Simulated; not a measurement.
# Stack of Nb2NF2 MXene under Ta2N(OH)2 MXene, shifted by two thirds of the diagonal in a perpendicular field, part 2 of 4

What dipole does a perpendicular field induce in the stack of Nb2NF2 MXene under Ta2N(OH)2 MXene, shifted by two thirds of the diagonal? A positive field points along +c.

Plane-wave DFT, LDA, built-in PAW (the session's first sound run).

So far. Step 2 (Relaxing the slab): The lattice constant a goes from 3.117 to 3.214 Å.

**3. Single point, field 0, start network**

A sawtooth potential applies the field, turning back in the middle of the vacuum. With the dipole correction the typed value is the field outside the slab. The induced dipole is small, so the SCF threshold is tight.

The cell differs from the one that the last finished run ended in (c 58.637 → 30.502 Å).

Input file input.yaml:

```yaml
crystal:
  lattice:
    - [3.2139209889, 0.0, 0.0]
    - [-1.6069604944, 2.7833372221, 0.0]
    - [0.0, 0.0, 30.5017182577]
  atoms:
    - { symbol: F, position: [0.3333333333, 0.6666666667, 0.2950653443] }
    - { symbol: Nb, position: [0.6666666667, 0.3333333333, 0.3366330247] }
    - { symbol: "N", position: [0.0, 0.0, 0.3701898547] }
    - { symbol: Nb, position: [0.3333333333, 0.6666666667, 0.4019946117] }
    - { symbol: F, position: [0.6666666667, 0.3333333333, 0.4482962141] }
    - { symbol: H, position: [0.0, 0.0, 0.4917398371] }
    - { symbol: O, position: [0.0, 0.0, 0.5240023704] }
    - { symbol: Ta, position: [0.3333333333, 0.6666666667, 0.5642164451] }
    - { symbol: "N", position: [0.6666666667, 0.3333333333, 0.5981379105] }
    - { symbol: Ta, position: [0.0, 0.0, 0.6318064601] }
    - { symbol: O, position: [0.3333333333, 0.6666666667, 0.6725294747] }
    - { symbol: H, position: [0.3333333333, 0.6666666667, 0.7049346557] }
kpoints:
  mp_grid: { grid: [18, 18, 1] }
  band_path:
    path: [[0, 0, 0], [0.5, 0, 0], [0.33333333, 0.33333333, 0], [0, 0, 0]]
    npoints: 16
hamiltonian:
  xc: lda
scf:
  occupations: { method: fermi_dirac, width: 0.02585 }
  convergence: { dr2_threshold: 1.0e-10 }
efield:
  axis: 3
  dipole_correction: true
  ramp_position: 0.97
  ramp_width: 0.06
  amplitude: 0
output:
  dos: { projected: true, e_range: [-6, 5] }
  bader: true
  write_potential: true
  write_density: true
  volumetric_format: npy
  elf: true
```

Run with:

```
$ dft run input.yaml --threads 4 --pin off --max-ram 12288MiB --backend cpu --events-out ev --progress --plain --runs-dir out
```

Numbers of over 12 decimals in the logs are rounded to 6 here.

Output:

```text
[...]
Crystal: 12 atoms, lattice volume = 272.851 Å³
Basis set: ecut = 420 eV, 5417 PW (Γ)
Bands: 57, of which v1, the nominal top of the filled ones, is band 45 counted from 1 (44 counted from 0)
Symmetry: 6 space group operations
[...]
k-points: 37 of 324 (time reversal used)
[...]
SCF iter   1: F=—  HF=-31734.163576 eV  |F-HF|=—  |Δ(HF+E_count)|=         —  Δρ=1.23e-2  dr2=1.79e0  ethr=1.77e-3  p=0.112 e·Å  D=7.44e-2 V/Å  ΔV_dip=-2.27 eV  dr2_dipole=1.17e0  V_vac-E_F(+/−)=2.11/4.38 eV  ⟨swp⟩=8.7  Hψ=10503  notcnv=0  defer=30
efield: sawtooth ramp at fractional position 0.9700 (set: `efield.ramp_position`, or a place that a band, a saddle search or an elastic batch's reference lends), width 0.0600; the density the first Hamiltonian is built on has a dipole p = 0.112 e·Å; the dipole correction subtracts the counter field D = 7.44e-2 V/Å, which shifts the + side's vacuum level by -2.27 eV against the − side's; the planar-averaged density in the ramp window peaks in size at 2.9e-5 e/Å³
[...]
SCF iter   2: F=—  HF=-31734.076803 eV  |F-HF|=—  |Δ(HF+E_count)|=   8.68e-2  Δρ=8.75e-3  dr2=2.91e-1  ethr=1.77e-3  p=0.046 e·Å  D=3.06e-2 V/Å  ΔV_dip=-0.93 eV  dr2_dipole=5.24e-2  V_vac-E_F(+/−)=2.79/3.73 eV  ⟨swp⟩=2.1  Hψ=3523  notcnv=0  defer=118
[...]
SCF iter  13: F=-31734.039241 eV  HF=-31734.039241 eV  |F-HF|=1.46e-10  |Δ(HF+E_count)|=  5.82e-11  Δρ=5.00e-8  dr2=1.41e-11  ethr=1.00e-12  p=0.032 e·Å  D=2.15e-2 V/Å  ΔV_dip=-0.66 eV  dr2_dipole=2.61e-15  V_vac-E_F(+/−)=3.11/3.77 eV  ⟨swp⟩=14.3  Hψ=7070  notcnv=0
SCF 1 converged in 13 iterations: F = -31734.039241 eV  dr2 = 1.41e-11
[...]
NSCF: frozen V_eff on 49 k-points
efield: sawtooth ramp at fractional position 0.9700 (kept from the solve that this one continues, or follows in the run), width 0.0600; the density the first Hamiltonian is built on has a dipole p = 0.032 e·Å; the dipole correction subtracts the counter field D = 2.15e-2 V/Å, which shifts the + side's vacuum level by -0.66 eV against the − side's; the planar-averaged density in the ramp window peaks in size at 7.5e-6 e/Å³
[...]
SCF converged after 13 iterations
Free energy (F): -31734.039241 eV
[...]
Internal energy: -31734.029066 eV  (E = F + TS)
E sigma→0 (E₀):  -31734.034154 eV
Entropy (-TS):   -0.010174 eV (-0.848 meV/atom)
Fermi energy:    5.145579 eV
Dipole field:    D = 0.021507 V/Å  (p = 0.032429 e·Å, saw-weighted, corrected)
Work function:   Φ+ = 3.1106 eV   Φ− = 3.7666 eV
Levels:          The Fermi level and band energies are counted from a zero that moves with the ramp; work functions are not
[...]
--- Band table (eV; the first three rows and the last of 37) ---
  k-point 0: bands = [... 41 lower, 2.6788, 2.7559, 2.7559, 4.3031, 4.6681, 4.7869, 5.0404, 5.1178, ... 8 higher]
  k-point 1: bands = [... 41 lower, 2.6769, 2.7385, 2.8445, 4.3825, 4.7348, 4.8372, 5.1083, 5.2286, ... 8 higher]
  k-point 2: bands = [... 41 lower, 2.4724, 2.9124, 3.0888, 4.5187, 4.7748, 4.9362, 5.3089, 5.5505, ... 8 higher]
  k-point 36: bands = [... 41 lower, 3.4528, 3.5149, 3.5538, 3.5671, 4.1130, 6.6749, 6.8441, 6.9733, ... 8 higher]
--- Bader charges: 12 sites ---
  site symbol  charge [e]  shift [e]
     0      F     -0.7650     0.0005
     1     Nb      1.5713     0.0005
     2      N     -1.6406     0.0002
     3     Nb      1.4806     0.0001
     4      F     -0.8212     0.0004
     5      H      0.6171     0.0023
     6      O     -1.3029     0.0031
     7     Ta      1.7269     0.0002
     8      N     -1.7397     0.0019
     9     Ta      1.7209     0.0002
    10      O     -1.3577     0.0029
    11      H      0.5102     0.0020
  estimated error of the sums over rays = 8.1e-4 e
```

The job ended after 66 s (4 threads of Intel Xeon Platinum 8375C at 2.90GHz (Ice Lake), shared host; peak memory 1.1 GiB).

This step gave:

```yaml
energy_at_zero_smearing: -31734.0342 eV
work_function_upper_face: 3.111 eV
work_function_lower_face: 3.767 eV
dipole_along_the_normal: 0.03243 e·Å
step_between_the_vacuum_levels: -0.6560 eV
```

Running mean over a fixed 2.7 Å (it still follows the layers) of the planar mean; the ramp of the sawtooth is left out. Table of electron's electrostatic potential energy less the Fermi level by z:

```
z (Å)  electron's electrostatic potential energy less the Fermi level (eV)
    4                                                                 3.77
    5                                                                 3.77
    6                                                                 3.76
    7                                                                 3.61
    8                                                                0.584
    9                                                                -6.34
   10                                                                -13.0
   11                                                                -16.7
   12                                                                -14.6
   13                                                                -10.9
   14                                                                -4.20
   15                                                                -3.25
   16                                                                -8.00
   17                                                                -13.0
   18                                                                -15.8
   19                                                                -14.3
   20                                                                -10.7
   21                                                                -4.35
   22                                                                0.128
   23                                                                 2.14
   24                                                                 2.89
   25                                                                 3.07
   26                                                                 3.10
   27                                                                 3.11
```

The density of states has structure finer than the step of the table below, so its rows give means over 0.2 eV, whole bins alone (the curve runs from -6 to 1.61 eV). Peaks (eV: height): -3.05: 5.42, -2.00: 3.52, -0.38: 7.58, 0.31: 7.59, 0.59: 7.02, 1.09: 10.3, 1.47: 15.6.

The density of states by energy, zero at the Fermi level; means over each step:

```csv
energy (eV),density of states (states/eV a cell)
-5.8,0.631
-5.6,0.293
-5.4,0
-5.2,0
-5.0,0
-4.8,0
-4.6,0
-4.4,0.0269
-4.2,0.695
-4.0,1.01
-3.8,2.03
-3.6,2.19
-3.4,2.46
-3.2,2.95
-3.0,3.75
-2.8,2.26
-2.6,1.43
-2.4,1.20
-2.2,1.21
-2.0,2.82
-1.8,2.79
-1.6,2.37
-1.4,2.17
-1.2,1.81
-1.0,1.66
-0.8,1.82
-0.6,3.25
-0.4,4.72
-0.2,3.60
0.0,3.93
0.2,5.25
0.4,5.09
0.6,5.08
0.8,3.33
1.0,5.06
1.2,8.06
1.4,11.0
```

Projected DOS per atom over height of the atomic layer and energy from the Fermi level. Layers: F Nb N Nb F H O Ta N Ta O H from below.

Ten even steps from '0' (0.00 states/eV) to '9' (2.75 states/eV), each cell a mean:
```
090800061500
080800010100
020200020200
030300030300
030300020200
030300020200
020200020200
010100010100
010100010100
020200010100
020200010100
010100000000
010100010100
020300020200
020200010100
010100010100
000000010100
000000000000
000000000000
000000000000
000000000000
000000000000
```
Columns: height of the atomic layer (Å) from 9 to 21.5 (not evenly spaced); rows upwards: energy from the Fermi level (eV) from -5.96 to 1.6.

Electronic bands along the path, in eV, zero at the Fermi level:

| point | band 43 | band 44 | band 45 | band 46 | band 47 | band 48 | band 49 | band 50 |
| --- | --- | --- | --- | --- | --- | --- | --- | --- |
| Γ | -2.39 | -2.39 | -0.84 | -0.48 | -0.36 | -0.11 | -0.03 | 0.93 |
| halfway | -1.40 | -1.03 | -0.68 | -0.52 | 0.37 | 0.54 | 0.93 | 1.30 |
| M | 0.17 | 0.25 | 0.59 | 0.64 | 0.90 | 1.32 | 1.49 | 1.76 |
| halfway | -0.81 | -0.48 | -0.23 | -0.19 | 1.49 | 1.58 | 1.73 | 1.84 |
| K | -1.63 | -1.59 | -1.58 | -1.03 | 1.53 | 1.70 | 1.83 | 1.97 |
| halfway | -2.08 | -1.98 | 0.05 | 0.44 | 0.60 | 0.83 | 0.96 | 1.23 |
| Γ | -2.39 | -2.39 | -0.84 | -0.48 | -0.36 | -0.11 | -0.03 | 0.93 |

ELF in the ca plane at fractional y = 0.667, with atoms of F and Nb and Ta and O and H within 0.2 Å of it. It is the smooth field of the valence electrons, not physical close to the nuclei.

Values, 5 rows by 16 columns, each cell a mean:
```
0.06 0.32 0.31 0.31 0.18 0.37 0.12 0.52 0.18 0.43 0.27 0.20 0.08 0.04 0.23 0.30
0.28 0.20 0.28 0.28 0.17 0.24 0.08 0.34 0.22 0.33 0.23 0.24 0.31 0.10 0.20 0.30
0.75 0.30 0.27 0.61 0.51 0.06 0.03 0.17 0.58 0.43 0.24 0.58 0.73 0.56 0.19 0.29
0.71 0.37 0.30 0.57 0.58 0.06 0.02 0.22 0.50 0.49 0.24 0.59 0.71 0.70 0.19 0.29
0.53 0.17 0.27 0.41 0.26 0.13 0.05 0.23 0.38 0.30 0.22 0.37 0.52 0.22 0.19 0.29
```
Columns run along c (16.0 Å, from fractional 0.28 to 0.81 of the cell), rows up along a (3.2 Å). Atoms in or near the plane, at fractional coordinates: F at (0.30, 0.33), Nb at (0.40, 0.33), Ta at (0.56, 0.33), O at (0.67, 0.33), H at (0.70, 0.33).

Valence density in the ca plane at fractional y = 0.667, with atoms of F and Nb and Ta and O and H within 0.2 Å of it. It is the smooth field of the valence electrons, not physical close to the nuclei.

Ten steps, logarithmic in the rise over the least value, from '0' (0.0 e/Å³) to '9' (5.9 e/Å³), each cell a mean:
```
45555543333332123443334555554221000000000000
45555543333432123443334555554221000000000000
34444455433321112334554444444432110000000000
43334578763211011246887543335775421000000000
63334799974210001258998643347998642000000000
63334799984210001258998643347998752000000000
53334688863210011247887543345776431000000000
34444455533221112334555444444443210000000000
```
Columns run along c (16.0 Å, from fractional 0.32 to 0.84 of the cell), rows up along a (3.2 Å). Atoms in or near the plane, at fractional coordinates: Nb at (0.40, 0.33), Ta at (0.56, 0.33), O at (0.67, 0.33), H at (0.70, 0.33).

Electrostatic potential energy in the ca plane at fractional y = 0.667, with atoms of F and Nb and Ta and O and H within 0.2 Å of it. With pseudopotentials it is smooth inside the atoms' cores, unlike the true potential.

Ten even steps from '0' (-61 eV) to '9' (8 eV), each cell a mean:
```
99876788998999999999999889887678999999999999
99876678999999999999999999887668999999999999
99987788877789999999998778888778999999999999
86788898632368999999985335789888768899999999
42489997300048999999862002689997324458999999
32389997300047999999862001689996213348999999
75789998621268999999975224789988657889999999
99988888876789999999987667888888999999999999
```
Columns run along c (16.0 Å, from fractional 0.28 to 0.81 of the cell; values clipped at the 3rd and 97th percentile), rows up along a (3.2 Å). Atoms in or near the plane, at fractional coordinates: F at (0.30, 0.33), Nb at (0.40, 0.33), Ta at (0.56, 0.33), O at (0.67, 0.33), H at (0.70, 0.33).

The work function of the upper face is 3.11 eV.

**4. Single point, field 0.1 V/Å**

input.yaml: that of step 3 with these lines changed.

```diff
@@ -31,8 +31,6 @@
   dipole_correction: true
-  ramp_position: 0.97
-  ramp_width: 0.06
-  amplitude: 0
+  ramp_position: 0.9348
+  ramp_width: 0.122
+  amplitude: 0.1
 output:
-  dos: { projected: true, e_range: [-6, 5] }
-  bader: true
   write_potential: true
@@ -40,2 +38 @@
   volumetric_format: npy
-  elf: true
```

Output:

```text
[...]
Crystal: 12 atoms, lattice volume = 272.851 Å³
Basis set: ecut = 420 eV, 5417 PW (Γ)
Bands: 57, of which v1, the nominal top of the filled ones, is band 45 counted from 1 (44 counted from 0)
Symmetry: 6 space group operations
[...]
k-points: 37 of 324 (time reversal used)
[...]
k-point 0: bands = [... 41 lower, 2.7310, 2.8091, 2.8091, 4.3579, 4.7211, 4.8445, 5.0857, 5.1788, ... 8 higher]
  k-point 1: bands = [... 41 lower, 2.7301, 2.7907, 2.8976, 4.4370, 4.7867, 4.8996, 5.1554, 5.2857, ... 8 higher]
  k-point 2: bands = [... 41 lower, 2.5254, 2.9645, 3.1420, 4.5720, 4.8253, 5.0035, 5.3600, 5.6027, ... 8 higher]
  k-point 36: bands = [... 41 lower, 3.5031, 3.5659, 3.6059, 3.6203, 4.1656, 6.7244, 6.8956, 7.0229, ... 8 higher]
[key lines of the parts left out:]
SCF converged after 20 iterations
Free energy (F): -31734.046159 eV
Fermi energy:    5.199350 eV
Dipole field:    D = 0.070226 V/Å  (p = 0.105892 e·Å, saw-weighted, corrected)
```

Run time: 34 s. Hardware: 4 threads; peak memory 1.1 GiB; 2.2 min of CPU time.

The dipole is 0.106 e·Å, 0.0735 e·Å from its value without field.

**5. Single point, field -0.1 V/Å**

input.yaml: that of step 4 with these lines changed.

```diff
@@ -33,3 +33,3 @@
   ramp_width: 0.122
-  amplitude: 0.1
+  amplitude: -0.1
 output:
```

Output:

```text
[...]
Crystal: 12 atoms, lattice volume = 272.851 Å³
Basis set: ecut = 420 eV, 5417 PW (Γ)
Bands: 57, of which v1, the nominal top of the filled ones, is band 45 counted from 1 (44 counted from 0)
Symmetry: 6 space group operations
[...]
k-points: 37 of 324 (time reversal used)
[...]
k-point 0: bands = [... 41 lower, 2.6194, 2.6955, 2.6955, 4.2406, 4.6073, 4.7216, 4.9866, 5.0503, ... 8 higher]
  k-point 1: bands = [... 41 lower, 2.6166, 2.6791, 2.7840, 4.3204, 4.6753, 4.7670, 5.0535, 5.1644, ... 8 higher]
  k-point 2: bands = [... 41 lower, 2.4122, 2.8531, 3.0285, 4.4581, 4.7171, 4.8608, 5.2506, 5.4909, ... 8 higher]
  k-point 36: bands = [... 41 lower, 3.3952, 3.4567, 3.4945, 3.5068, 4.0530, 6.6183, 6.7854, 6.9164, ... 8 higher]
[key lines of the parts left out:]
SCF converged after 22 iterations
Free energy (F): -31734.039684 eV
Fermi energy:    5.084671 eV
Dipole field:    D = -0.027429 V/Å  (p = -0.041360 e·Å, saw-weighted, corrected)
```

Run time: 35 s. Hardware: 4 threads; peak memory 1.1 GiB; 2.3 min of CPU time.

The dipole is -0.0414 e·Å, -0.0738 e·Å from its value without field.

**6. Single point, field 0.5 V/Å**

input.yaml: that of step 5 with these lines changed.

```diff
@@ -31,5 +31,5 @@
   dipole_correction: true
-  ramp_position: 0.9348
-  ramp_width: 0.122
-  amplitude: -0.1
+  ramp_position: 0.8812
+  ramp_width: 0.2291
+  amplitude: 0.5
 output:
```

Output:

```text
[...]
Crystal: 12 atoms, lattice volume = 272.851 Å³
Basis set: ecut = 420 eV, 5417 PW (Γ)
Bands: 57, of which v1, the nominal top of the filled ones, is band 45 counted from 1 (44 counted from 0)
Symmetry: 6 space group operations
[...]
k-points: 37 of 324 (time reversal used)
[...]
k-point 0: bands = [... 41 lower, 2.9359, 3.0180, 3.0180, 4.5697, 4.9258, 5.0672, 5.2547, 5.4220, ... 8 higher]
  k-point 1: bands = [... 41 lower, 2.9384, 2.9955, 3.1064, 4.6480, 4.9873, 5.1396, 5.3358, 5.5115, ... 8 higher]
  k-point 2: bands = [... 41 lower, 2.7328, 3.1692, 3.3504, 4.7797, 5.0220, 5.2616, 5.5594, 5.8069, ... 8 higher]
  k-point 36: bands = [... 41 lower, 3.7008, 3.7656, 3.8106, 3.8286, 4.3711, 6.9178, 7.0974, 7.2172, ... 8 higher]
[key lines of the parts left out:]
SCF converged after 22 iterations
Free energy (F): -31734.146945 eV
Fermi energy:    5.410936 eV
Dipole field:    D = 0.263696 V/Å  (p = 0.397619 e·Å, saw-weighted, corrected)
```

Elapsed: 32 s, on 4 threads; peak memory 1.1 GiB.

The dipole is 0.398 e·Å, 0.365 e·Å from its value without field.

**7. Single point, field -0.3 V/Å**

input.yaml: that of step 6 with these lines changed.

```diff
@@ -31,6 +31,8 @@
   dipole_correction: true
-  ramp_position: 0.8812
-  ramp_width: 0.2291
-  amplitude: 0.5
+  ramp_position: 0.9324
+  ramp_width: 0.1267
+  amplitude: -0.3
 output:
+  dos: { projected: true, e_range: [-6, 5] }
+  bader: true
   write_potential: true
@@ -38 +40,2 @@
   volumetric_format: npy
+  elf: true
```

Output:

```text
[...]
Crystal: 12 atoms, lattice volume = 272.851 Å³
Basis set: ecut = 420 eV, 5417 PW (Γ)
Bands: 57, of which v1, the nominal top of the filled ones, is band 45 counted from 1 (44 counted from 0)
Symmetry: 6 space group operations
[...]
k-points: 37 of 324 (time reversal used)
[...]
0      F     -0.7586     0.0005
     1     Nb      1.5812     0.0005
     2      N     -1.6409     0.0002
     3     Nb      1.4792     0.0001
     4      F     -0.8211     0.0004
     5      H      0.6172     0.0023
     6      O     -1.3029     0.0031
     7     Ta      1.7271     0.0002
     8      N     -1.7398     0.0019
     9     Ta      1.7224     0.0002
    10      O     -1.3585     0.0029
    11      H      0.4947     0.0020
  estimated error of the sums over rays = 8.1e-4 e
[key lines of the parts left out:]
SCF converged after 29 iterations
Free energy (F): -31734.062805 eV
Fermi energy:    4.962793 eV
Dipole field:    D = -0.126139 V/Å  (p = -0.190202 e·Å, saw-weighted, corrected)
```

Run time: 82 s. Hardware: 4 threads; peak memory 1.1 GiB; 5.4 min of CPU time.

The dipole is -0.190 e·Å, -0.223 e·Å from its value without field.

(Continued in part 3 of 4.)

[Logs are printed without paths, hosts, clocks, repeated set-up lines and the standing remarks that a program may print on its own settings, such as how far it seeks lower states.]

[Hosts, paths, dates, database ids (printed as entryN), source tags and the programs' standing remarks are cut or masked in the printed files.]

[Maps of the electrostatic potential energy from the program leave out the sawtooth potential of an applied field or a dipole correction, so their vacuum need not be flat; planar profiles and work functions include it.]

[The density of states shown here was stored with 400 of the rows of the run's finer table, so its peaks can read low, often by over a quarter, or be missed, and its means over a window can be off by a tenth or more.]
